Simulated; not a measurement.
# Which site? a vacancy of C in C(110) slab, H on the bottom face (90 atoms), part 2 of 3

Aim: make a vacancy of C at several sites of C(110) slab, H on the bottom face (90 atoms), relax each, and compare their energies.

Kohn-Sham DFT, PBE+D3(BJ), PAW (set soft_2), plane waves.

The cell: 60 C and 30 H. The main run has no spin polarisation. The Brillouin zone is sampled at Γ only, in a cell whose shortest periodic width is 11 Å. 79 of the 90 atoms are held fixed where they were built.

So far. Step 2 (Single point at the start): The r.m.s. force at the start is 2.0 eV/Å. Step 3 (Relaxation): The relaxation converged after 6 steps, 6.60 eV below its start, with a largest force component of 0.015 eV/Å on the free atoms.

### 4. Single point at the relaxed geometry

One more single point at the end of the walk gives the fuller output and checks the residual forces.

Input file input.yaml:

```yaml
crystal:
  lattice:
    - [12.61125, 0.0, 0.0]
    - [0.0, 10.701, 0.0]
    - [0.0, 0.0, 14.15111]
  atoms:
    - { symbol: C, position: [0.90047, 0.16544, 0.48653] }
    - { symbol: C, position: [0.99961, 0.08516, 0.48665] }
    - { symbol: C, position: [0.00217, 0.99974, 0.57556] }
    - { symbol: C, position: [0.89902, 0.25417, 0.57613] }
    - { symbol: C, position: [0.1023, 0.16843, 0.4873] }
    - { symbol: C, position: [0.19946, 0.08842, 0.48817] }
    [... 78 atom lines left out ...]
    - { symbol: H, position: [0.69907, 0.55912, 0.42155] }
    - { symbol: H, position: [0.80097, 0.35584, 0.42346] }
    - { symbol: H, position: [0.49859, 0.89354, 0.42419] }
    - { symbol: H, position: [0.6029, 0.68897, 0.42338] }
    - { symbol: H, position: [0.69996, 0.89137, 0.42322] }
    - { symbol: H, position: [0.80204, 0.69144, 0.42293] }
kpoints:
  mp_grid: { grid: [1, 1, 1] }
hamiltonian:
  xc: pbe
  dispersion: d3bj
scf:
  occupations: { method: fermi_dirac, width: 0.025 }
output:
  forces: true
  populations: intrinsic
  dos:
    method: { smearing: { sigma: 0.15 } }
    de: 0.1
    projected:
      site_lists:
        C: [C]
        H: [H]
        slab: [0, 1, 2, 3, 4, 5, 6, 7, 8, 9, 10, 11, 12, 13, 14, 15, 16, 17, 18, 19, 20, 21, 22, 23, 24, 25, 26, 27, 28, 29, 30, 31, 32, 33, 34, 35, 36, 37, 38, 39, 40, 41, 42, 43, 44, 45, 46, 47, 48, 49, 50, 51, 52, 53, 54, 55, 56, 57, 58, 59]
        hydrogen: [60, 61, 62, 63, 64, 65, 66, 67, 68, 69, 70, 71, 72, 73, 74, 75, 76, 77, 78, 79, 80, 81, 82, 83, 84, 85, 86, 87, 88, 89]
  eigenvalues: true
  write_density: true
  write_potential: true
  volumetric_format: npy
  elf: true
```

Command:

```console
> dft run input.yaml --threads 4 --pin off --max-ram 8192MiB --backend cpu --events-out ev --progress --plain --runs-dir out
```

Numbers of over 12 decimals in the logs are rounded to 6 here.

The program printed:

```text
[...]
Crystal: 90 atoms, lattice volume = 1909.735 Å³
Basis set: ecut = 420 eV, 37391 PW (Γ), exchange–correlation on 180×144×192 points (8 copies of the dense FFT grid, shifted against one another)
Bands: 225, of which v1, the nominal top of the filled ones, is band 135 counted from 1 (134 counted from 0)
Symmetry: 1 space group operations
[...]
k-points: 1
[...]
SCF iter   1: F=—  HF=-15487.203478 eV  |F-HF|=—  |Δ(HF+E_count)|=         —  Δρ=1.39e-2  dr2=1.07e1  ethr=1.77e-3  ⟨swp⟩=8.0  Hψ=1186  notcnv=0  defer=66
[...]
SCF iter  17: F=-15485.366076 eV  HF=-15485.366076 eV  |F-HF|=2.00e-8  |Δ(HF+E_count)|=   3.22e-8  Δρ=1.87e-6  dr2=5.86e-8  ethr=3.70e-11  ⟨swp⟩=34.0  Hψ=2732  notcnv=0
SCF 1 converged in 17 iterations: F = -15485.366076 eV  dr2 = 5.86e-8
[...]
WARN: The output density's exchange-correlation potential varies sharply where the density is thin. Do not read a vacuum level from v_tot or v_xc, or from such a field of the output density. On a cell that repeats whose density bears no net charge and no dipole along the vacuum's axis use v_es (v_loc + v_h of the components); [...]
SCF converged after 17 iterations
Free energy (F): -15485.366076 eV
[...]
Internal energy: -15485.365736 eV  (E = F + TS)
E sigma→0 (E₀):  -15485.365906 eV
Entropy (-TS):   -0.000340 eV (-0.004 meV/atom)
Fermi energy:    -0.746210 eV
[...]
--- Forces (eV/Å), atoms counted from 1 ---
  atom   1  C     -0.66719783    -1.79703759     2.09261097
  atom   2  C      0.74494384     3.33163946     2.60687523
  atom   3  C     -0.15570199    -1.58063616    -2.48706980
  atom   4  C     -0.47935185     1.82722808    -2.55318252
  atom   5  C     -0.94862659    -3.53377761     2.22088757
  atom   6  C      0.81794611     1.06785236     0.19392940
  atom   7  C     -0.75495716    -1.53970393    -2.52052362
  atom   8  C     -0.14285493     3.54166353    -1.49132787
  atom   9  C      1.05355949    -3.89641618     0.80639671
  atom  10  C     -2.33248145     1.15158413     1.03994613
  atom  11  C     -0.00570252    -0.00422881     0.00071529
  atom  12  C      0.07825824     3.73218950    -1.43163583
  atom  13  C      0.12752263    -2.90995816     2.48856111
  atom  14  C     -0.26910679     4.90772361     0.46539411
[...]
atom  89  H      0.02186729     0.60693101    -0.71028384
  atom  90  H     -0.10767285    -0.30786874    -0.65709192
  max |Σ_I F_I| component: 9.70e-4 eV/Å
--- Band table (eV) ---
[...]
--- intrinsic populations: 90 sites ---
  site symbol       q [e]
     0      C      4.1116
     1      C      4.1126
     2      C      4.0770
[...]
89      H      0.8677
  spilling = 0.000000 (of n_electrons = 270.000000)
```

Elapsed: 21 s, on 4 threads of Arm Neoverse V2, shared host; peak memory 1.6 GiB; 79 s of CPU time.

The program notes that the exchange-correlation potential is rough where the density is thin.

The longest force on a free atom is 0.019 eV/Å; the force values below include the held atoms.

Numbers from this run:

```yaml
free_energy: -15485.3661 eV
free_energy_per_atom: -172.0596 eV/atom
scf_cycles: 17
r_m_s_force_component: 1.674 eV/Å
longest_force: 5.705 eV/Å
fermi_energy: -0.7462 eV
spacing_of_highest_filled_and_lowest_empty_level: 0.3984 eV
```

### 5. Vacancy of C, site C31

The site has 3 bonded neighbours (C3) at 1.44 Å on average, by cutoffs that count no bonds between two metal atoms or like ions, in the slab. The change is made in the relaxed cell and the free atoms are relaxed again.

Input file input.yaml:

```yaml
crystal:
  lattice:
    - [12.61125, 0.0, 0.0]
    - [0.0, 10.701, 0.0]
    - [0.0, 0.0, 14.15111]
  atoms:
    [... atom lines 1 to 27 left out ...]
    - { symbol: C, position: [0.49935, 0.26075, 0.56431] }
    - { symbol: C, position: [0.30223, 0.50351, 0.48505] }
    - { symbol: C, position: [0.39773, 0.41671, 0.48879] }
    - { symbol: C, position: [0.30173, 0.58197, 0.57447] }
    - { symbol: C, position: [0.10058, 0.83249, 0.48609] }
    - { symbol: C, position: [0.19976, 0.75089, 0.48468] }
    - { symbol: C, position: [0.20307, 0.66462, 0.57499] }
    [... atom lines 35 to 89 left out ...]
kpoints:
  mp_grid: { grid: [1, 1, 1] }
hamiltonian:
  xc: pbe
  dispersion: d3bj
scf:
  occupations: { method: fermi_dirac, width: 0.025 }
output:
  forces: true
  eigenvalues: true
relax:
  f_tol: 0.05
  max_steps: 90
  constraints:
    - { sites: [0, 1, 2, 3, 4, 5, 6, 7, 8, 9, 11, 12, 13, 16, 17, 18, 19, 20, 21, 24, 25, 26, 28, 29, 30, 31, 32, 33, 35, 36, 37, 38, 39, 40, 42, 43, 44, 45, 47, 48, 49, 51, 52, 53, 54, 55, 56, 57, 58, 59, 60, 61, 62, 63, 64, 65, 66, 67, 68, 69, 70, 71, 72, 73, 74, 75, 76, 77, 78, 79, 80, 81, 82, 83, 84, 85, 86, 87, 88], fix: xyz }
```

The program printed:

```text
[...]
Crystal: 89 atoms, lattice volume = 1909.735 Å³
Basis set: ecut = 420 eV, 37391 PW (Γ), exchange–correlation on 180×144×192 points (8 copies of the dense FFT grid, shifted against one another)
Bands: 222, of which v1, the nominal top of the filled ones, is band 133 counted from 1 (132 counted from 0)
Symmetry: 1 space group operations
[...]
k-points: 1
[...]
SCF iter   1: F=—  HF=-15233.889522 eV  |F-HF|=—  |Δ(HF+E_count)|=         —  Δρ=1.53e-2  dr2=1.25e1  ethr=1.77e-3  ⟨swp⟩=9.0  Hψ=1271  notcnv=0  defer=34
[...]
SCF iter   8: F=-15231.773676 eV  HF=-15231.773681 eV  |F-HF|=5.01e-6  |Δ(HF+E_count)|=   6.68e-5  Δρ=2.90e-5  dr2=2.62e-5  ethr=2.35e-8  ⟨swp⟩=26.0  Hψ=1986  notcnv=0
SCF 1 converged in 8 iterations: F = -15231.773676 eV  dr2 = 2.62e-5
[...]
relax step   1: F+E_penalty+E_count = -15231.77367600 eV  Δ(F+E_penalty+E_count) = +0.000e0 eV  max|allowed force component| = 2.216e0 eV/Å  Δτ_max = 0.0000 Å  (8 SCF iters, dr2 threshold 6.25e-5 eV, accepted)
[...]
relax step   2: F+E_penalty+E_count = -15231.93246977 eV  Δ(F+E_penalty+E_count) = -1.588e-1 eV  max|allowed force component| = 1.412e0 eV/Å  Δτ_max = 0.0504 Å  (8 SCF iters, dr2 threshold 1.00e-4 eV, accepted)
[...]
relax step   3: F+E_penalty+E_count = -15232.01279893 eV  Δ(F+E_penalty+E_count) = -8.033e-2 eV  max|allowed force component| = 7.842e-1 eV/Å  Δτ_max = 0.0960 Å  (9 SCF iters, dr2 threshold 1.00e-4 eV, accepted)
relax step   4: F+E_penalty+E_count = -15232.02853126 eV  Δ(F+E_penalty+E_count) = -1.573e-2 eV  max|allowed force component| = 1.955e-1 eV/Å  Δτ_max = 0.0248 Å  (7 SCF iters, dr2 threshold 1.00e-4 eV, accepted)
[...]
relax step   5: F+E_penalty+E_count = -15232.02967964 eV  Δ(F+E_penalty+E_count) = -1.148e-3 eV  max|allowed force component| = 2.378e-2 eV/Å  Δτ_max = 0.0087 Å  (10 SCF iters, accepted)
SCF converged after 10 iterations
Free energy (F): -15232.029680 eV
[...]
Internal energy: -15232.026945 eV  (E = F + TS)
E sigma→0 (E₀):  -15232.028312 eV
Entropy (-TS):   -0.002735 eV (-0.031 meV/atom)
Fermi energy:    -0.759416 eV
[...]
--- Forces (eV/Å), atoms counted from 1 ---
  atom   1  C     -0.68884078    -1.44313238     1.90312697
  atom   2  C      0.62139695     3.32480056     2.77254188
  atom   3  C     -0.18538758    -1.59306094    -2.60465381
  atom   4  C     -0.34276292     1.57350859    -2.60954888
  atom   5  C     -0.81588551    -3.03360934     2.12435824
  atom   6  C      0.42519695     1.12179840     0.75688756
  atom   7  C     -0.80339408    -1.58202700    -2.61514898
  atom   8  C     -1.21203119     2.70304934    -0.79556754
  atom   9  C      1.05787088    -3.86775555     0.77964062
  atom  10  C     -2.31056539     1.13345397     1.10828678
  atom  11  C      0.00766616     0.01549888     0.00807787
  atom  12  C      0.09450742     3.66715112    -1.53982239
  atom  13  C      1.37975013    -0.55349012     1.93328342
  atom  14  C     -0.26330794     5.11065569     0.86453357
[...]
atom  88  H      0.01699261     0.62081595    -0.73088435
  atom  89  H     -0.10334612    -0.30064129    -0.66487570
  max |Σ_I F_I| component: 5.17e-4 eV/Å
--- Band table (eV) ---
[...]
--- Relaxed structure (5 steps of the walk, 5 accepted, 0 SCFs on fresh bases) ---
  F+E_penalty+E_count = -15232.02967964 eV   max|allowed force component| = 2.378e-2 eV/Å
  atoms:
    - { symbol: C, position: [0.900470, 0.16544, 0.486530] }
    - { symbol: C, position: [0.99961, 0.08516, 0.48665] }
    - { symbol: C, position: [0.00217, 0.99974, 0.57556] }
    - { symbol: C, position: [0.89902, 0.25417, 0.576130] }
[...]
- { symbol: H, position: [0.80204, 0.69144, 0.42293] }
```

The job ended after 58 s (4 threads; peak memory 1.6 GiB; 3.7 min of CPU time).

The relaxation converged after 5 steps, 0.256 eV below its start, with a largest force component of 0.024 eV/Å on the free atoms.

The surroundings of the place of the removed atom, after relaxation: 12 atoms, nearest first, with positions taken from that point. Atoms keep their numbers of the cell before the removal, where the removed atom was number 31.

| atom | x | y | z | distance (Å) | bonds | Fx | Fy | Fz (eV/Å) |
| --- | --- | --- | --- | --- | --- | --- | --- | --- |
| C30 | -0.02 | 0.99 | -1.07 | 1.46 | 3 | 0.04 | 0.61 | -1.08 |
| C16 | -1.35 | -0.56 | -0.08 | 1.46 | 2 | 0.00 | 0.01 | 0.00 |
| C28 | 1.35 | -0.70 | 0.01 | 1.52 | 2 | -0.02 | -0.02 | 0.00 |
| H76 | 0.06 | 0.38 | -1.95 | 1.99 | 1 | -0.25 | -0.53 | -0.80 |
| C25 | 1.28 | -1.67 | -1.06 | 2.36 | 4 | -1.57 | -2.36 | -1.26 |
| C13 | -1.26 | -1.68 | -1.11 | 2.37 | 4 | 1.38 | -0.55 | 1.93 |
| C41 | 1.24 | 1.89 | -1.10 | 2.51 | 4 | 0.95 | -3.58 | 4.21 |
| C43 | 2.53 | -0.04 | 0.00 | 2.53 | 3 | 0.00 | 0.02 | 0.00 |
| C29 | -1.22 | 1.92 | -1.12 | 2.54 | 4 | -1.49 | -4.38 | 3.29 |
| C19 | -2.53 | 0.13 | 0.12 | 2.54 | 3 | 1.63 | -3.07 | -1.35 |
| H67 | -1.26 | -1.03 | -1.97 | 2.56 | 1 | 0.29 | -0.10 | -1.42 |
| H73 | 1.26 | -1.07 | -2.01 | 2.60 | 1 | 0.04 | -0.47 | 0.15 |

The column of bonds counts only the pairs C-C within 1.85 Å, C-H within 1.34 Å; other neighbours, such as metal atoms beside each other in a compound, aren't counted, and periodic images can show an atom twice.

Atoms held fixed keep their forces.

The largest move is 0.12 Å, by C16.

### 6. Vacancy of C, site C24

The site has 3 bonded neighbours (C3) at 1.49 Å on average, in the slab. 

Input and log are left out; they have the form of those shown for this kind of step.

Elapsed: 47 s, on 4 threads of Arm Neoverse V2, shared host; peak memory 1.6 GiB; 2.9 min of CPU time.

The relaxation converged after 4 steps, 0.0605 eV below its start, with a largest force component of 0.0092 eV/Å on the free atoms.

The surroundings of the place of the removed atom, after relaxation: 13 atoms, nearest first, with positions taken from that point. Atoms keep their numbers of the cell before the removal, where the removed atom was number 24.

```
atom      x      y      z  distance (Å)  bonds     Fx     Fy  Fz (eV/Å)
 C39  -1.25   0.73   0.17          1.46      2  -2.50  -2.41      -1.76
  C3   1.28   0.70   0.16          1.47      2   1.14  -0.77      -2.52
 C21  -0.04  -1.09  -1.08          1.53      3   0.83  -0.09      -1.85
 H71  -0.04  -0.45  -2.01          2.06      1   0.07  -0.23       0.49
  C2   1.25   1.61  -1.10          2.32      4  -0.61   1.44       2.23
 C38  -1.27   1.60  -1.13          2.34      4   1.27   2.28       3.49
 C36   2.48  -0.02   0.01          2.48      3   0.00   0.01       0.01
 H80  -1.23   0.98  -1.95          2.51      1  -0.10  -1.50      -2.42
 H62   1.25   0.99  -1.98          2.54      1   0.10  -0.62      -1.01
 C60  -2.53  -0.20   0.16          2.54      3   1.97   4.66      -1.44
 C22   1.26  -1.94  -1.10          2.56      4  -1.00   2.34       3.45
 C58  -1.27  -1.98  -1.12          2.60      4   0.22   4.23       3.46
  C1   0.00   2.47  -1.10          2.71      4  -0.65  -1.92       2.05
```

The column of bonds counts only the pairs C-C within 1.85 Å, C-H within 1.34 Å; other neighbours, such as metal atoms beside each other in a compound, aren't counted, and periodic images can show an atom twice.

Atoms held fixed keep their forces.

The largest move is 0.06 Å, by C36.

### 7. Vacancy of C, site C43

The site has 3 bonded neighbours (C3) at 1.46 Å on average, in the slab. 

Input and log are left out; they have the form of those shown for this kind of step.

Elapsed: 66 s, on 4 threads of Arm Neoverse V2, shared host; peak memory 1.6 GiB; 4.2 min of CPU time.

The relaxation converged after 6 steps, 0.137 eV below its start, with a largest force component of 0.0054 eV/Å on the free atoms.

### 8. Vacancy of C, site C16

The site has 3 bonded neighbours (C3) at 1.47 Å on average, in the slab. 

Input file input.yaml:

```yaml
crystal:
  lattice:
    - [12.61125, 0.0, 0.0]
    - [0.0, 10.701, 0.0]
    - [0.0, 0.0, 14.15111]
  atoms:
    [... atom lines 1 to 12 left out ...]
    - { symbol: C, position: [0.29936, 0.16766, 0.48562] }
    - { symbol: C, position: [0.40103, 0.07858, 0.48879] }
    - { symbol: C, position: [0.40069, 0.98583, 0.56537] }
    - { symbol: C, position: [0.09824, 0.49744, 0.48813] }
    - { symbol: C, position: [0.19448, 0.41753, 0.48764] }
    - { symbol: C, position: [0.19832, 0.33644, 0.57312] }
    - { symbol: C, position: [0.09793, 0.58318, 0.57458] }
    [... atom lines 20 to 89 left out ...]
kpoints:
  mp_grid: { grid: [1, 1, 1] }
hamiltonian:
  xc: pbe
  dispersion: d3bj
scf:
  occupations: { method: fermi_dirac, width: 0.025 }
output:
  forces: true
  eigenvalues: true
relax:
  f_tol: 0.05
  max_steps: 90
  constraints:
    - { sites: [0, 1, 2, 3, 4, 5, 6, 7, 8, 9, 11, 12, 13, 15, 16, 17, 18, 19, 20, 23, 24, 25, 27, 28, 30, 31, 32, 33, 35, 36, 37, 38, 39, 40, 42, 43, 44, 45, 47, 48, 49, 51, 52, 53, 54, 55, 56, 57, 58, 59, 60, 61, 62, 63, 64, 65, 66, 67, 68, 69, 70, 71, 72, 73, 74, 75, 76, 77, 78, 79, 80, 81, 82, 83, 84, 85, 86, 87, 88], fix: xyz }
```

The program printed:

```text
[...]
Crystal: 89 atoms, lattice volume = 1909.735 Å³
Basis set: ecut = 420 eV, 37391 PW (Γ), exchange–correlation on 180×144×192 points (8 copies of the dense FFT grid, shifted against one another)
Bands: 222, of which v1, the nominal top of the filled ones, is band 133 counted from 1 (132 counted from 0)
Symmetry: 1 space group operations
[...]
k-points: 1
[...]
SCF iter   1: F=—  HF=-15233.655068 eV  |F-HF|=—  |Δ(HF+E_count)|=         —  Δρ=1.43e-2  dr2=1.11e1  ethr=1.77e-3  ⟨swp⟩=9.0  Hψ=1261  notcnv=0  defer=33
[...]
SCF iter  10: F=—  HF=-15231.734940 eV  |F-HF|=—  |Δ(HF+E_count)|=   9.07e-5  Δρ=9.57e-5  dr2=2.01e-4  ethr=1.46e-7  ⟨swp⟩=2.0  Hψ=156  notcnv=0  defer=76
SCF iter  11: F=-15231.734981 eV  HF=-15231.734988 eV  |F-HF|=7.02e-6  |Δ(HF+E_count)|=   4.76e-5  Δρ=5.14e-5  dr2=5.71e-5  ethr=2.35e-8  ⟨swp⟩=23.0  Hψ=1861  notcnv=0
SCF 1 converged in 11 iterations: F = -15231.734981 eV  dr2 = 5.71e-5
[...]
relax step   1: F+E_penalty+E_count = -15231.73498095 eV  Δ(F+E_penalty+E_count) = +0.000e0 eV  max|allowed force component| = 2.389e0 eV/Å  Δτ_max = 0.0000 Å  (11 SCF iters, dr2 threshold 6.25e-5 eV, accepted)
[...]
relax step   2: F+E_penalty+E_count = -15231.83163035 eV  Δ(F+E_penalty+E_count) = -9.665e-2 eV  max|allowed force component| = 1.519e0 eV/Å  Δτ_max = 0.0508 Å  (8 SCF iters, dr2 threshold 1.00e-4 eV, accepted)
[...]
relax step   3: F+E_penalty+E_count = -15231.87860735 eV  Δ(F+E_penalty+E_count) = -4.698e-2 eV  max|allowed force component| = 2.149e-1 eV/Å  Δτ_max = 0.0640 Å  (8 SCF iters, dr2 threshold 1.00e-4 eV, accepted)
relax step   4: F+E_penalty+E_count = -15231.87991568 eV  Δ(F+E_penalty+E_count) = -1.308e-3 eV  max|allowed force component| = 8.745e-2 eV/Å  Δτ_max = 0.0083 Å  (7 SCF iters, dr2 threshold 2.89e-6 eV, accepted)
[...]
relax step   5: F+E_penalty+E_count = -15231.88015609 eV  Δ(F+E_penalty+E_count) = -2.404e-4 eV  max|allowed force component| = 9.294e-3 eV/Å  Δτ_max = 0.0037 Å  (8 SCF iters, accepted)
SCF converged after 8 iterations
Free energy (F): -15231.880156 eV
[...]
Internal energy: -15231.876057 eV  (E = F + TS)
E sigma→0 (E₀):  -15231.878106 eV
Entropy (-TS):   -0.004099 eV (-0.046 meV/atom)
Fermi energy:    -0.770640 eV
[...]
Σ components = -15231.880156   (vs F -15231.880156, Δ=0.00e0)
--- Forces (eV/Å), atoms counted from 1 ---
  atom   1  C     -0.70557017    -1.69973571     2.10818119
  atom   2  C      0.67466127     3.34590713     2.68593030
  atom   3  C     -0.13712143    -1.53824045    -2.55763485
  atom   4  C     -0.42767635     1.77109800    -2.49029982
[...]
atom  89  H     -0.10466494    -0.31823248    -0.65804688
  max |Σ_I F_I| component: 2.42e-4 eV/Å
--- Band table (eV) ---
[...]
--- Relaxed structure (5 steps of the walk, 5 accepted, 0 SCFs on fresh bases) ---
  F+E_penalty+E_count = -15231.88015609 eV   max|allowed force component| = 9.294e-3 eV/Å
  atoms:
    - { symbol: C, position: [0.900470, 0.16544, 0.486530] }
    - { symbol: C, position: [0.99961, 0.08516, 0.48665] }
    - { symbol: C, position: [0.00217, 0.99974, 0.57556] }
    - { symbol: C, position: [0.89902, 0.25417, 0.576130] }
[...]
- { symbol: H, position: [0.80204, 0.69144, 0.42293] }
```

It took 60 s on 4 threads; peak memory 1.6 GiB.

The relaxation converged after 5 steps, 0.145 eV below its start, with a largest force component of 0.0093 eV/Å on the free atoms.

[end of part 2 of 3]

[Logs are printed without paths, hosts, clocks, repeated set-up lines and the standing remarks that a program may print on its own settings, such as how far it seeks lower states.]

[Hosts, paths, dates, database ids (printed as entryN), source tags and the programs' standing remarks are cut or masked in the printed files.]
